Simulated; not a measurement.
Computed results, one entry a study.

## Simulated STM of W(110)-(rectangular two-atom cell)-Br, hollow site

The cell holds 9 atoms: 8 W and 1 Br. Cell: a = 4.469 Å, b = 3.160 Å, c = 26.145 Å, α = 90.0°, β = 90.0°, γ = 90.0°. Vacuum lies along c.

* method: plane-wave DFT, r2SCAN, built-in PAW; Tersoff-Hamann images (and 1 further level or step)
* program: unnamed code
* settings of one run: cutoff 500 eV, 14×20×1 k-mesh, Fermi-Dirac occupations, smearing width 0.05 eV, surface W(110)-(rectangular two-atom cell)-Br, hollow site, biases (-0.2, -0.7, -1.5, 0.2, 0.7, 1.5) V, heights (3, 4.5) Å, PAW set soft 2
* cost: 4 runs, 19 min in all on 4 threads of Arm Neoverse N1, shared host (the runs of this entry)
* notes: This run has no spin polarisation although its electron count is odd. The program’s warnings: published levels not confirmed and xc potential rough in thin density. The in-plane cell was held at the value typed in, not relaxed. Spin-orbit coupling is left out, which matters for the bands of elements this heavy.
* work function: 4.10 eV
* filled states, sample bias -0.2 V, setpoint the mean density at 3 Å: corrugation 0.70 Å, highest over Br
* filled states, sample bias -0.2 V, setpoint the mean density at 4.5 Å: corrugation 0.32 Å, highest over Br
* filled states, sample bias -0.7 V, setpoint the mean density at 3 Å: corrugation 0.85 Å, highest over Br
* filled states, sample bias -0.7 V, setpoint the mean density at 4.5 Å: corrugation 0.45 Å, highest over Br
* filled states, sample bias -1.5 V, setpoint the mean density at 3 Å: corrugation 0.71 Å, highest over Br
* filled states, sample bias -1.5 V, setpoint the mean density at 4.5 Å: corrugation 0.38 Å, highest over Br
* empty states, sample bias +0.2 V, setpoint the mean density at 3 Å: corrugation 0.79 Å, highest over Br
* empty states, sample bias +0.2 V, setpoint the mean density at 4.5 Å: corrugation 0.42 Å, highest over Br
* empty states, sample bias +0.7 V, setpoint the mean density at 3 Å: corrugation 0.72 Å, highest over Br
* empty states, sample bias +0.7 V, setpoint the mean density at 4.5 Å: corrugation 0.34 Å, highest over Br
* empty states, sample bias +1.5 V, setpoint the mean density at 3 Å: corrugation 0.71 Å, highest over Br
* empty states, sample bias +1.5 V, setpoint the mean density at 4.5 Å: corrugation 0.30 Å, highest over Br

The bright spots lie over Br in the filled states and over Br in the empty states, with corrugations from 0.30 to 0.85 Å. Between 3 and 5 Å the density falls as exp(−2κz) with κ from 1.10 to 1.25 Å⁻¹, so the current drops by a factor of 9.0 to 12 per ångström.

[Hosts, paths, dates, database ids (printed as entryN), source tags and the programs' standing remarks are cut or masked in the printed files.]
